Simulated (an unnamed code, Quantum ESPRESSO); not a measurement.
# Mode couplings of LiMg in the Bh ordering in a second program

Aim: mode couplings and λ of LiMg in the Bh ordering by double-delta sums in Quantum ESPRESSO. The first relaxation steps of the session are not shown, so no cell shown is the starting entry, unless a step says so.

Program: the unnamed code and Quantum ESPRESSO 7.5. Level of theory: DFT PBEsol, scalar-relativistic, plane waves, PAW, in the first sound run; inputs show where later runs differ. Results are calculated unless marked as measured.

The structure was built from a prototype and need not be the compound's stable phase.

**1. The cell after earlier relaxation steps**

It takes space group P-6m2 (No. 187, hexagonal). Conventional cell: a = 3.103 Å, b = 3.103 Å, c = 5.040 Å, α = 90.00°, β = 90.00°, γ = 120.00°. Li has 6 Mg at 3.09 Å and 6 Li at 3.10 Å nearest. Mg has 6 Li at 3.09 Å and 6 Mg at 3.10 Å nearest. Farther neighbours are not listed.

Structure file:

```cif
data_structure
_symmetry_space_group_name_H-M 'P-6m2'
_symmetry_Int_Tables_number 187
_cell_length_a 3.1035
_cell_length_b 3.1035
_cell_length_c 5.0402
_cell_angle_alpha 90.000
_cell_angle_beta 90.000
_cell_angle_gamma 120.000
_cell_volume 42.04
loop_
_atom_site_label
_atom_site_type_symbol
_atom_site_symmetry_multiplicity
_atom_site_Wyckoff_symbol
_atom_site_fract_x
_atom_site_fract_y
_atom_site_fract_z
_atom_site_occupancy
Li1 Li 1 c 0.33333 0.66667 0.00000 1
Mg1 Mg 1 f 0.66667 0.33333 0.50000 1
```

**2. Relaxing tightly for phonons**

Phonons are second derivatives about the minimum, so the remaining forces must be small: the thresholds are tightened. Earlier relaxation steps are not shown.

input.yaml reads:

```yaml
crystal:
  lattice:
    - [3.1034620127, 2.8375e-06, 0.0]
    - [-1.5517334637, 2.6876755239, 0.0]
    - [0.0, 0.0, 5.0402399358]
  atoms:
    - { symbol: Li, position: [0.3333333333, 0.6666666667, 0.25] }
    - { symbol: Mg, position: [0.6666666667, 0.3333333333, 0.75] }
kpoints:
  mp_grid: { grid: [12, 12, 6] }
hamiltonian:
  xc: pbesol
scf:
  occupations: { method: methfessel_paxton, width: 0.2 }
output:
  forces: true
  stress: true
  eigenvalues: true
relax:
  adjacent_minimum: "off"
  f_tol: 0.001
  max_steps: 60
  cell: { stress_tol: 0.01 }
```

Started as:

```
$ dft run input.yaml --threads 4 --pin off --max-ram 8192MiB --backend cpu --events-out ev --progress --plain --runs-dir out
```

Numbers of over 12 decimals in the logs are rounded to 6 here.

The program printed:

```text
[the first part of the log is left out]
  E_xc         = -38.093314
  E_vxc        = -49.377299  (∫ρ·V_xc dr)
  E_paw        = -300.856936  (= ΣΔE_a)
  E_vpaw       = -38.495016  (= ΣTr[D̂ρ^β])
  E_aug_tail   = 0.000014  (compensation charges beyond the density's cutoff)
  E_ewald      = -707.685931
  E_core_change = 0.058862  (= ΣΔE_core)
  E_smearing   = -0.002735  (= −TS)
  E_closure    = -0.000000  (closes the sum)
  Σ components = -2115.104283   (vs F -2115.104283, Δ=0.00e0)
--- Forces (eV/Å), atoms counted from 1 ---
  atom   1  Li     0.00000000     0.00000000     0.00000000
  atom   2  Mg    -0.00000000    -0.00000000     0.00000000
  max |Σ_I F_I| component: 4.63e-18 eV/Å
--- Stress (GPa, compression-positive) ---
        0.008992      -0.000000       0.000000
       -0.000000       0.008992       0.000000
        0.000000       0.000000      -0.004603
  P = ⅓ Tr σ = 0.0045 GPa (0.045 kbar)
--- Band table (eV; the first three rows and the last of 76) ---
  k-point 0: bands = ["-71.9854", "-42.2725", "-38.9327", "-38.9069", "-38.9069", "-2.2050", "2.6822", "4.6651", "15.1282", "15.1282", "16.9149"]
  k-point 1: bands = ["-71.9854", "-42.2725", "-38.9327", "-38.9069", "-38.9069", "-2.1087", "1.9024", "5.7694", "15.2709", "15.2709", "15.7717"]
  k-point 2: bands = ["-71.9854", "-42.2725", "-38.9326", "-38.9069", "-38.9069", "-1.8709", "0.9357", "7.7322", "13.0485", "15.6864", "15.6864"]
  k-point 75: bands = ["-71.9821", "-42.2603", "-38.9305", "-38.9304", "-38.9280", "4.2587", "4.7897", "5.2046", "5.6834", "6.2697", "8.3358"]
--- Relaxed structure (2 steps of the walk, 2 accepted, 1 SCFs on fresh bases) ---
  F+E_penalty+E_count = -2115.10428308 eV   max|allowed force component| = 4.626e-18 eV/Å   (the final SCF, on the basis selected at the relaxed cell)
  cell:  # Å, volume = 42.0692 Å³
    - [3.104537, 2.8384847577248617e-6, 0.0]
    - [-1.552271, 2.688607, 0.0]
    - [0.0, 0.0, 5.040105]
  atoms:
    - { symbol: Li, position: [0.333333, 0.666667, 0.250000] }
    - { symbol: Mg, position: [0.666667, 0.333333, 0.750000] }
```

It took 3.1 s on 4 threads of Arm Neoverse V1, shared host; peak memory 0.35 GiB; 11 s of CPU time.

Little changed from the start: no atom moved by 0.005 Å and no cell edge by 0.1 %.

Numbers from this step:

```
pressure          : 0.004461 GPa
volume per atom   : 21.03 Å³
metallic on mesh  : yes
gap on the k-mesh : 0 eV
```

The largest force is now zero by symmetry and the largest stress component 0.0090 GPa.

**3. Ground state with pw.x**

ph.x needs a tightly converged ground state on the same k mesh; the cell is that of the step before.

This step: DFT PBEsol, scalar-relativistic, plane waves, GBRV ultrasoft pseudopotentials (Quantum ESPRESSO 7.5).

pw.in reads:

```
&CONTROL
  calculation = 'scf'
  prefix      = 'x'
  outdir      = './tmp'
  pseudo_dir  = './pseudo'
  tprnfor     = .true.
  tstress     = .true.
/
&SYSTEM
  ibrav       = 0
  nat         = 2
  ntyp        = 2
  ecutwfc     = 52.0
  ecutrho     = 416.0
  occupations = 'smearing'
  smearing    = 'mp'
  degauss     = 0.01469973
  nbnd        = 16
/
&ELECTRONS
  conv_thr    = 1.0d-11
  mixing_beta = 0.5
/
ATOMIC_SPECIES
 Li      6.9400  Li.upf
 Mg     24.3050  Mg.upf
CELL_PARAMETERS angstrom
     3.104537231    0.000002838    0.000000000
    -1.552271073    2.688606689    0.000000000
     0.000000000    0.000000000    5.040104586
ATOMIC_POSITIONS crystal
 Li     0.333333333   0.666666667   0.250000000
 Mg     0.666666667   0.333333333   0.750000000
K_POINTS automatic
 8 8 4 0 0 0
```

Started as:

```
$ OMP_NUM_THREADS=1 mpirun -n 4 pw.x -nk 4 -in pw.in > pw.x.log
```

The program printed:

```text
Program PWSCF v.7.5

     This program is part of the open-source Quantum ESPRESSO suite
     for quantum simulation of materials; please cite
         "P. Giannozzi et al., J. Phys.:Condens. Matter 21 395502 (2009);
         "P. Giannozzi et al., J. Phys.:Condens. Matter 29 465901 (2017);
         "P. Giannozzi et al., J. Chem. Phys. 152 154105 (2020);
     in publications or presentations arising from this work. More details at

     Message from routine setup:
     using ibrav=0 with symmetry is DISCOURAGED, use correct ibrav instead

     G-vector sticks info
     --------------------
     sticks:   dense  smooth     PW     G-vecs:    dense   smooth      PW
     Sum         979     499    151                40567    14449    2407

     Using Slab Decomposition

     bravais-lattice index     =            0
     lattice parameter (alat)  =       5.8667  a.u.
     unit-cell volume          =     283.8968 (a.u.)^3
     number of atoms/cell      =            2
     number of atomic types    =            2
     number of electrons       =        13.00
     number of Kohn-Sham states=           16
     kinetic-energy cutoff     =      52.0000  Ry
     charge density cutoff     =     416.0000  Ry
     scf convergence threshold =      1.0E-11
     mixing beta               =       0.5000
     number of iterations used =            8  plain     mixing
     Exchange-correlation= SLA  PW   PSX  PSC
                           (   1   4  10   8   0   0   0)

     celldm(1)=   5.866725  celldm(2)=   0.000000  celldm(3)=   0.000000
     celldm(4)=   0.000000  celldm(5)=   0.000000  celldm(6)=   0.000000

     crystal axes: (cart. coord. in units of alat)
               a(1) = (   1.000000   0.000001   0.000000 )
               a(2) = (  -0.500001   0.866025   0.000000 )
               a(3) = (   0.000000   0.000000   1.623464 )

     reciprocal axes: (cart. coord. in units 2 pi/alat)
               b(1) = (  0.999999  0.577351 -0.000000 )
               b(2) = ( -0.000001  1.154701  0.000000 )
               b(3) = (  0.000000 -0.000000  0.615967 )

     PseudoPot. # 1 for Li read from file:
     ./pseudo/Li.upf
     Pseudo is Ultrasoft, Zval =  3.0
     Using radial grid of  751 points,  5 beta functions with:
                l(1) =   0
                l(2) =   0
                l(3) =   0
                l(4) =   1
                l(5) =   1
     Q(r) pseudized with 10 coefficients,  rinner =    1.150   1.150   1.150

     PseudoPot. # 2 for Mg read from file:
     ./pseudo/Mg.upf
     Pseudo is Ultrasoft, Zval = 10.0
     Using radial grid of  821 points,  7 beta functions with:
                l(1) =   0
                l(2) =   0
                l(3) =   0
                l(4) =   1
                l(5) =   1
                l(6) =   2
                l(7) =   2
     Q(r) pseudized with  8 coefficients,  rinner =    1.200   1.200   1.200
                                                       1.200   1.200

     atomic species   valence    mass     pseudopotential
     Li                3.00     6.94000     Li( 1.00)
     Mg               10.00    24.30500     Mg( 1.00)

      6 Sym. Ops. (no inversion) found ( 3 have fractional translation)

   Cartesian axes

     site n.     atom                  positions (alat units)
         1        Li     tau(   1) = (  -0.0000005   0.5773503   0.4058660  )
         2        Mg     tau(   2) = (   0.4999997   0.2886756   1.2175980  )

     number of k points=    36  Methfessel-Paxton smearing, width (Ry)=  0.0147
                       cart. coord. in units 2pi/alat
        k(    1) = (   0.0000000   0.0000000   0.0000000), wk =   0.0078125
        k(    2) = (   0.0000000   0.0000000   0.1539917), wk =   0.0156250
        k(    3) = (   0.0000000   0.0000000  -0.3079834), wk =   0.0078125
        k(    4) = (  -0.0000001   0.1443376   0.0000000), wk =   0.0468750
        k(    5) = (  -0.0000001   0.1443376   0.1539917), wk =   0.0937500
        k(    6) = (  -0.0000001   0.1443376  -0.3079834), wk =   0.0468750
        k(    7) = (  -0.0000003   0.2886751   0.0000000), wk =   0.0468750
        k(    8) = (  -0.0000003   0.2886751   0.1539917), wk =   0.0937500
        k(    9) = (  -0.0000003   0.2886751  -0.3079834), wk =   0.0468750
        k(   10) = (  -0.0000004   0.4330127   0.0000000), wk =   0.0468750
        k(   11) = (  -0.0000004   0.4330127   0.1539917), wk =   0.0937500
        k(   12) = (  -0.0000004   0.4330127  -0.3079834), wk =   0.0468750
        k(   13) = (   0.0000005  -0.5773503   0.0000000), wk =   0.0234375
        k(   14) = (   0.0000005  -0.5773503   0.1539917), wk =   0.0468750
        k(   15) = (   0.0000005  -0.5773503  -0.3079834), wk =   0.0234375
        k(   16) = (   0.1249998   0.2165065   0.0000000), wk =   0.0468750
[...]
k(   29) = (   0.1250003  -0.3608438   0.1539917), wk =   0.0937500
        k(   30) = (   0.1250003  -0.3608438  -0.3079834), wk =   0.0468750
        k(   31) = (   0.2499996   0.4330129   0.0000000), wk =   0.0468750
        k(   32) = (   0.2499996   0.4330129   0.1539917), wk =   0.0937500
        k(   33) = (   0.2499996   0.4330129  -0.3079834), wk =   0.0468750
        k(   34) = (   0.2499995   0.5773505   0.0000000), wk =   0.0468750
        k(   35) = (   0.2499995   0.5773505   0.1539917), wk =   0.0937500
        k(   36) = (   0.2499995   0.5773505  -0.3079834), wk =   0.0468750

     Dense  grid:    40567 G-vectors     FFT dimensions: (  40,  40,  64)

     Smooth grid:    14449 G-vectors     FFT dimensions: (  27,  27,  48)

     Initial potential from superposition of free atoms

     starting charge      12.2490, renormalised to      13.0000
     Starting wfcs are   10 randomized atomic wfcs +    6 random wfcs

     Self-consistent Calculation

     iteration #  1     ecut=    52.00 Ry     beta= 0.50
     Davidson diagonalization with overlap
     ethr =  1.00E-02,  avg # of iterations =  7.0

     total energy              =    -139.30754647 Ry
     estimated scf accuracy    <       0.94558221 Ry

     iteration #  2     ecut=    52.00 Ry     beta= 0.50
     Davidson diagonalization with overlap
     ethr =  7.27E-03,  avg # of iterations =  2.0

     total energy              =    -139.48299375 Ry
     estimated scf accuracy    <       0.07253970 Ry

     iteration #  3     ecut=    52.00 Ry     beta= 0.50
     Davidson diagonalization with overlap
     ethr =  5.58E-04,  avg # of iterations =  1.6

     total energy              =    -139.48858672 Ry
     estimated scf accuracy    <       0.00717082 Ry

     iteration #  4     ecut=    52.00 Ry     beta= 0.50
     Davidson diagonalization with overlap
     ethr =  5.52E-05,  avg # of iterations =  3.9

     total energy              =    -139.48902170 Ry
     estimated scf accuracy    <       0.00085608 Ry

     iteration #  5     ecut=    52.00 Ry     beta= 0.50
     Davidson diagonalization with overlap
     ethr =  6.59E-06,  avg # of iterations =  4.8

     total energy              =    -139.48909970 Ry
     estimated scf accuracy    <       0.00004180 Ry

     iteration #  6     ecut=    52.00 Ry     beta= 0.50
     Davidson diagonalization with overlap
     ethr =  3.22E-07,  avg # of iterations =  2.3

     total energy              =    -139.48911220 Ry
     estimated scf accuracy    <       0.00001155 Ry

     iteration #  7     ecut=    52.00 Ry     beta= 0.50
     Davidson diagonalization with overlap
     ethr =  8.89E-08,  avg # of iterations =  1.1

     total energy              =    -139.48911469 Ry
     estimated scf accuracy    <       0.00000031 Ry

     iteration #  8     ecut=    52.00 Ry     beta= 0.50
     Davidson diagonalization with overlap
     ethr =  2.39E-09,  avg # of iterations =  1.7

     total energy              =    -139.48911475 Ry
     estimated scf accuracy    <          3.7E-09 Ry

     iteration #  9     ecut=    52.00 Ry     beta= 0.50
     Davidson diagonalization with overlap
     ethr =  2.88E-11,  avg # of iterations =  3.4

     total energy              =    -139.48911476 Ry
     estimated scf accuracy    <          2.6E-10 Ry

     iteration # 10     ecut=    52.00 Ry     beta= 0.50
     Davidson diagonalization with overlap
     ethr =  2.00E-12,  avg # of iterations =  2.0

     total energy              =    -139.48911476 Ry
     estimated scf accuracy    <          2.2E-11 Ry

     iteration # 11     ecut=    52.00 Ry     beta= 0.50
     Davidson diagonalization with overlap
     ethr =  1.71E-13,  avg # of iterations =  1.5

     End of self-consistent calculation

          k = 0.0000 0.0000 0.0000 (  1785 PWs)   bands (ev):

   -72.2823 -42.3926 -39.2449 -39.2264 -39.2264  -2.4002   2.5093   4.5069
    14.9562  14.9562  16.7313  16.7313  17.5938  18.2886  18.9387  19.2679

          k = 0.0000 0.0000 0.1540 (  1810 PWs)   bands (ev):

   -72.2823 -42.3927 -39.2449 -39.2264 -39.2264  -2.1992   1.2182   6.5377
    14.2367  15.2770  15.2770  16.8647  16.8647  18.1556  18.1556  18.4851

          k = 0.0000 0.0000-0.3080 (  1822 PWs)   bands (ev):

   -72.2823 -42.3927 -39.2449 -39.2264 -39.2264  -1.9229   0.3707   9.2649
    10.9077  16.0619  16.0619  16.3270  16.3270  17.7727  17.7727  18.2338

          k =-0.0000 0.1443 0.0000 (  1791 PWs)   bands (ev):

   -72.2819 -42.3911 -39.2443 -39.2313 -39.2276  -2.0924   2.8150   4.7042
    12.2150  13.7067  15.4516  17.0451  17.2648  17.7613  18.8603  19.2850

          k =-0.0000 0.1443 0.1540 (  1802 PWs)   bands (ev):

   -72.2819 -42.3911 -39.2443 -39.2313 -39.2276  -1.8857   1.4872   6.7632
    12.4254  14.0340  14.4522  15.0184  16.4224  16.5368  18.4476  19.1339

          k =-0.0000 0.1443-0.3080 (  1798 PWs)   bands (ev):

   -72.2819 -42.3911 -39.2443 -39.2313 -39.2276  -1.5978   0.6230   9.5343
    10.9503  13.0617  14.1782  14.9539  15.0571  16.5244  17.7896  19.5828

          k =-0.0000 0.2887 0.0000 (  1790 PWs)   bands (ev):

   -72.2808 -42.3872 -39.2430 -39.2428 -39.2305  -1.1774   3.7310   5.2057
     8.7696  12.3498  13.3658  13.5954  15.3979  17.0371  18.2562  18.4718

          k =-0.0000 0.2887 0.1540 (  1794 PWs)   bands (ev):

   -72.2808 -42.3872 -39.2430 -39.2428 -39.2305  -0.9551   2.2847   7.2676
     9.0529  11.6914  12.6788  14.3459  15.2979  15.3159  17.3644  18.3962

          k =-0.0000 0.2887-0.3080 (  1796 PWs)   bands (ev):

[...]
k =-0.0000 0.4330 0.0000 (  1792 PWs)   bands (ev):

[...]
k =-0.0000 0.4330 0.1540 (  1798 PWs)   bands (ev):

[...]
k =-0.0000 0.4330-0.3080 (  1796 PWs)   bands (ev):

[...]
k = 0.0000-0.5774 0.0000 (  1814 PWs)   bands (ev):

[...]
k = 0.0000-0.5774 0.1540 (  1804 PWs)   bands (ev):

[...]
k = 0.0000-0.5774-0.3080 (  1800 PWs)   bands (ev):

[...]
k = 0.1250 0.2165 0.0000 (  1791 PWs)   bands (ev):

[...]
k = 0.1250 0.2165 0.1540 (  1804 PWs)   bands (ev):

[...]
k = 0.1250 0.2165-0.3080 (  1806 PWs)   bands (ev):

[...]
k = 0.1250 0.3608 0.0000 (  1796 PWs)   bands (ev):

[...]
k = 0.1250 0.3608 0.1540 (  1798 PWs)   bands (ev):

[...]
k = 0.1250 0.3608-0.3080 (  1794 PWs)   bands (ev):

[...]
k = 0.1250 0.5052 0.0000 (  1798 PWs)   bands (ev):

[...]
k = 0.1250 0.5052 0.1540 (  1799 PWs)   bands (ev):

[...]
k = 0.1250 0.5052-0.3080 (  1796 PWs)   bands (ev):

[...]
k = 0.1250-0.5052 0.0000 (  1798 PWs)   bands (ev):

[...]
k = 0.1250-0.5052 0.1540 (  1799 PWs)   bands (ev):

[...]
k = 0.1250-0.5052-0.3080 (  1796 PWs)   bands (ev):

[...]
k = 0.1250-0.3608 0.0000 (  1796 PWs)   bands (ev):

[...]
k = 0.1250-0.3608 0.1540 (  1798 PWs)   bands (ev):

[...]
k = 0.1250-0.3608-0.3080 (  1794 PWs)   bands (ev):

[...]
k = 0.2500 0.4330 0.0000 (  1793 PWs)   bands (ev):

[...]
k = 0.2500 0.4330 0.1540 (  1789 PWs)   bands (ev):

[...]
k = 0.2500 0.4330-0.3080 (  1808 PWs)   bands (ev):

   -72.2794 -42.3818 -39.2533 -39.2409 -39.2408   1.8616   3.3394   6.3010
     7.4032   7.6577   9.0175  13.1299  14.3201  17.5390  17.7341  19.2349

          k = 0.2500 0.5774 0.0000 (  1778 PWs)   bands (ev):

   -72.2791 -42.3807 -39.2536 -39.2448 -39.2403   3.0222   3.4586   5.4811
     7.8369   8.6591   8.8223  10.9185  11.0402  13.3170  19.9586  22.1432

          k = 0.2500 0.5774 0.1540 (  1799 PWs)   bands (ev):

   -72.2791 -42.3807 -39.2536 -39.2448 -39.2403   3.3057   3.6263   5.4726
     6.4761   7.4932   9.0142  12.1218  13.0015  14.4947  19.4265  20.2204

          k = 0.2500 0.5774-0.3080 (  1802 PWs)   bands (ev):

   -72.2791 -42.3807 -39.2536 -39.2448 -39.2404   3.5515   4.4690   4.5339
     5.9113   6.9577   8.5866  14.2504  15.1209  16.4320  16.6255  18.6417

     the Fermi energy is     3.4387 ev

!    total energy              =    -139.48911476 Ry
     estimated scf accuracy    <          6.6E-12 Ry
     smearing contrib. (-TS)   =      -0.00027713 Ry
     internal energy E=F+TS    =    -139.48883763 Ry

     The total energy is F=E-TS. E is the sum of the following terms:
     one-electron contribution =    -127.23884581 Ry
     hartree contribution      =      59.63529834 Ry
     xc contribution           =     -19.87133363 Ry
     ewald contribution        =     -52.01395653 Ry

     convergence has been achieved in  11 iterations

     Forces acting on atoms (cartesian axes, Ry/au):

     atom    1 type  1   force =     0.00000000    0.00000000    0.00000000
     atom    2 type  2   force =     0.00000000    0.00000000    0.00000000

     Total force =     0.000000     Total SCF correction =     0.000000

     Computing stress (Cartesian axis) and pressure

          total   stress  (Ry/bohr**3)                   (kbar)     P=       -2.02
  -0.00003398   0.00000000  -0.00000000           -5.00        0.00       -0.00
   0.00000000  -0.00003398   0.00000000            0.00       -5.00        0.00
   0.00000000   0.00000000   0.00002684            0.00        0.00        3.95

     Writing all to output data dir ./tmp/x.save/ :
     XML data file, charge density, pseudopotentials, collected wavefunctions

   JOB DONE.
```

This step gave:

```yaml
pressure: -0.2017 GPa
```

With these potentials, mesh and smearing the cell is at -0.20 GPa.

(Part 1 of 3 ends here.)

[Logs are printed without paths, hosts, clocks, repeated set-up lines and the standing remarks that a program may print on its own settings, such as how far it seeks lower states.]

[Hosts, paths, dates, database ids (printed as entryN), source tags and the programs' standing remarks are cut or masked in the printed files.]
